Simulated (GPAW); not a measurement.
# Work function of 1T-CrTe2 monolayer at several levels, part 2 of 2

Aim: the work function of both faces of 1T-CrTe2 monolayer, and its spread over functionals and bases.

GPAW 26.7.0; GPAW, PAW setups; layer in a repeated cell with vacuum, relaxation of atoms and in-plane cell (the session's first sound run).

So far, upper work function (eV): step 3 (plane waves, PBE) 5.13; step 5 (RPBE) 5.05; step 6 (GPAW, PAW setups) 5.48; step 7 (revPBE) 5.05; step 8 (LDA) 5.31.

## Step 9: Real-space grid: mode = "fd"

Level of this step: GPAW, PAW setups; slab in vacuum (GPAW).

A real-space grid is a second complete basis, so it checks the plane-wave result.

run.py

```python
import json
import numpy as np
from ase import Atoms
from gpaw import GPAW

slab = Atoms(
    ['Te', 'Cr', 'Te'],
    positions=[
        [1.83982, 1.06222, 8.00000],
        [-0.00000, 0.00000, 9.66854],
        [-0.00000, 2.12444, 11.33708]],
    cell=[[3.67964, 0.0, 0.0], [-1.83982, 3.18666, 0.0], [0.0, 0.0, 19.3371]],
    pbc=[True, True, False],
    magmoms=[0.0, 3.0, 0.0])

slab.calc = GPAW(mode='fd', h=0.18, xc='PBE', kpts={'size': (9, 9, 1), 'gamma': True},
                 occupations={'name': 'fermi-dirac', 'width': 0.05}, nbands='160%',
                 convergence={'density': 1e-05}, maxiter=200,
                 poissonsolver={'dipolelayer': 'xy'},
                 symmetry={'tolerance': 1e-3}, txt='slab.txt')
result = {}
energy = slab.get_potential_energy()
fermi = slab.calc.get_fermi_level()
v = slab.calc.get_electrostatic_potential().mean((0, 1)) - fermi
n = slab.calc.get_pseudo_density().mean((0, 1))
L = slab.cell[2, 2]
z = np.arange(len(v)) * L / len(v)
low, high = slab.positions[:, 2].min(), slab.positions[:, 2].max()
below, above = np.interp([low - 5.8, high + 5.8], z, v)
slopes = [np.interp(x, z, np.gradient(v, z)) for x in (low - 5.8, high + 5.8)]
eps = np.array([[slab.calc.get_eigenvalues(k, s) for k in range(len(slab.calc.get_ibz_k_points()))]
                for s in range(slab.calc.get_number_of_spins())]) - fermi
top, bottom = eps[eps < 0].max(), eps[eps > 0].min()
dipole = slab.get_dipole_moment()[2]
print(f'energy {energy:.4f} eV, Fermi level {fermi:.4f} eV, dipole {dipole:.5f} e A')
print(f'potential 5.8 A off the faces, from the Fermi level: lower {below:.4f} eV, upper {above:.4f} eV')
print(f'slope of the potential there: lower {slopes[0]:.5f}, upper {slopes[1]:.5f} eV/A')
print(f'nearest levels on the mesh: {top:.4f} and {bottom:.4f} eV')
print('magnetic moment', round(slab.get_magnetic_moment(), 3))
result.update(energy=energy, fermi=fermi, dipole=dipole, below=below, above=above, slopes=slopes, edges=[top, bottom],
              z=z.tolist(), v=v.tolist(), n=n.tolist(), positions=slab.positions.tolist(),
              forces=slab.get_forces(apply_constraint=False).tolist(), moments=slab.get_magnetic_moments().tolist())
json.dump(result, open('result.json', 'w'))
```

Run with:

```bash
> OMP_NUM_THREADS=1 OPENBLAS_NUM_THREADS=1 python run.py
```

Log:

```text
energy -16.4212 eV, Fermi level -5.1370 eV, dipole -0.00021 e A
potential 5.8 A off the faces, from the Fermi level: lower 5.1353 eV, upper 5.1387 eV
slope of the potential there: lower -0.00002, upper 0.00002 eV/A
nearest levels on the mesh: -0.0037 and 0.0535 eV
magnetic moment 2.518
```

Run time: 97 s. Hardware: 1 thread of AMD EPYC 9B45 (Zen 5), shared host; peak memory 0.43 GiB.

Numbers from this step:

| Item | Value |
| --- | --- |
| dipole along the normal | -2.13e-4 e·Å |
| levels nearest the Fermi level on the mesh | -0.003728, 0.05354 eV from the Fermi level |
| upper work function | 5.139 eV |
| lower work function | 5.135 eV |
| site moments | -0.1261, 2.618, -0.1261 μB |
| sum of the site moments | 2.366 μB |

The upper face's work function is 5.139 eV, against 5.134 eV in the first plane-wave PBE run at this geometry.

## Step 10: Atomic orbitals: mode = "lcao"

Atom-centred orbitals end a few angstrom from the surface, which tests how much the density's tail matters.

Edit run.py of step 9 so:

```diff
@@ -15,4 +15,4 @@
 
-slab.calc = GPAW(mode='fd', h=0.18, xc='PBE', kpts={'size': (9, 9, 1), 'gamma': True},
-                 occupations={'name': 'fermi-dirac', 'width': 0.05}, nbands='160%',
+slab.calc = GPAW(mode='lcao', basis='dzp', h=0.18, xc='PBE', kpts={'size': (9, 9, 1), 'gamma': True},
+                 occupations={'name': 'fermi-dirac', 'width': 0.05}, nbands='120%',
                  convergence={'density': 1e-05}, maxiter=200,
```

Log:

```text
energy -15.2315 eV, Fermi level -5.1823 eV, dipole -0.00021 e A
potential 5.8 A off the faces, from the Fermi level: lower 5.1806 eV, upper 5.1840 eV
slope of the potential there: lower 0.00000, upper 0.00000 eV/A
nearest levels on the mesh: -0.0193 and 0.0061 eV
magnetic moment 2.526
```

Elapsed: 44 s, on 1 thread; peak memory 0.26 GiB.

Numbers from this step:

```yaml
dipole_along_the_normal: -2.14e-4 e·Å
levels_nearest_the_fermi_level_on_the_mesh: -0.01928, 0.006139 eV from the Fermi level
upper_work_function: 5.184 eV
lower_work_function: 5.181 eV
site_moments: -0.1365, 2.618, -0.1365 μB
sum_of_the_site_moments: 2.345 μB
```

The upper face's work function is 5.184 eV, against 5.134 eV in the first plane-wave PBE run at this geometry.

## Step 11: Cost and result by level

Times are for 1 thread of AMD EPYC 9B45 (Zen 5), shared host. The series side by side:

| no. | run | upper work function (eV) | time | memory (GiB) |
| --- | --- | --- | --- | --- |
| 1 | pw | 5.134 | 20 s | 0.23 |
| 2 | optPBE vdW | 5.351 | 28 s | 0.39 |
| 3 | RPBE | 5.050 | 20 s | 0.23 |
| 4 | vdW DF2 | 5.481 | 29 s | 0.39 |
| 5 | revPBE | 5.049 | 20 s | 0.23 |
| 6 | LDA | 5.315 | 25 s | 0.22 |
| 7 | fd | 5.139 | 97 s | 0.43 |
| 8 | lcao | 5.184 | 44 s | 0.26 |

## Step 12: Side by side

Results and costs are gathered.

This step: comparison of work functions, dipole and cost (GPAW 26.7.0).

Ladder, by row:

| step | code | work function, upper (eV) | work function, lower (eV) | dipole (e Å) | wall time (s) | peak memory (GiB) | threads |
| --- | --- | --- | --- | --- | --- | --- | --- |
| pw | GPAW | 5.134 | 5.131 | -6.56e-4 | 19.88 | 0.23 | 1 |
| optPBE-vdW | GPAW | 5.351 | 5.347 | -6.54e-4 | 27.73 | 0.39 | 1 |
| RPBE | GPAW | 5.05 | 5.047 | -6.53e-4 | 19.54 | 0.23 | 1 |
| vdW-DF2 | GPAW | 5.481 | 5.478 | -6.54e-4 | 28.65 | 0.39 | 1 |
| revPBE | GPAW | 5.049 | 5.046 | -6.54e-4 | 19.85 | 0.23 | 1 |
| LDA | GPAW | 5.315 | 5.311 | -6.65e-4 | 24.83 | 0.22 | 1 |
| fd | GPAW | 5.139 | 5.135 | -2.13e-4 | 97.07 | 0.43 | 1 |
| lcao | GPAW | 5.184 | 5.181 | -2.14e-4 | 44.36 | 0.26 | 1 |

## Step 13: Results

```json
{
  "work function, both faces": "5.13 eV",
  "dipole along the normal": "-6.6e-4 e Å, near the numerical noise"
}
```

In words: With plane waves and PBE the work function is 5.13 eV on the upper face and 5.13 eV on the lower. Over the sound runs of the table the upper face's work function spans 5.049 (revPBE) to 5.481 eV (vdW-DF2). The small printed dipole stands for a step of 10 meV from the lower to the upper face, and the probes find 3.4 meV; values this small are near the numerical noise of both. One magnetic start was tried; another order may lie lower. The layer's cell and atoms come from the relaxation; spin-orbit coupling and temperature are left out.

[Logs are printed without paths, hosts, clocks, repeated set-up lines and the standing remarks that a program may print on its own settings, such as how far it seeks lower states.]

[Hosts, paths, dates, database ids (printed as entryN), source tags and the programs' standing remarks are cut or masked in the printed files.]
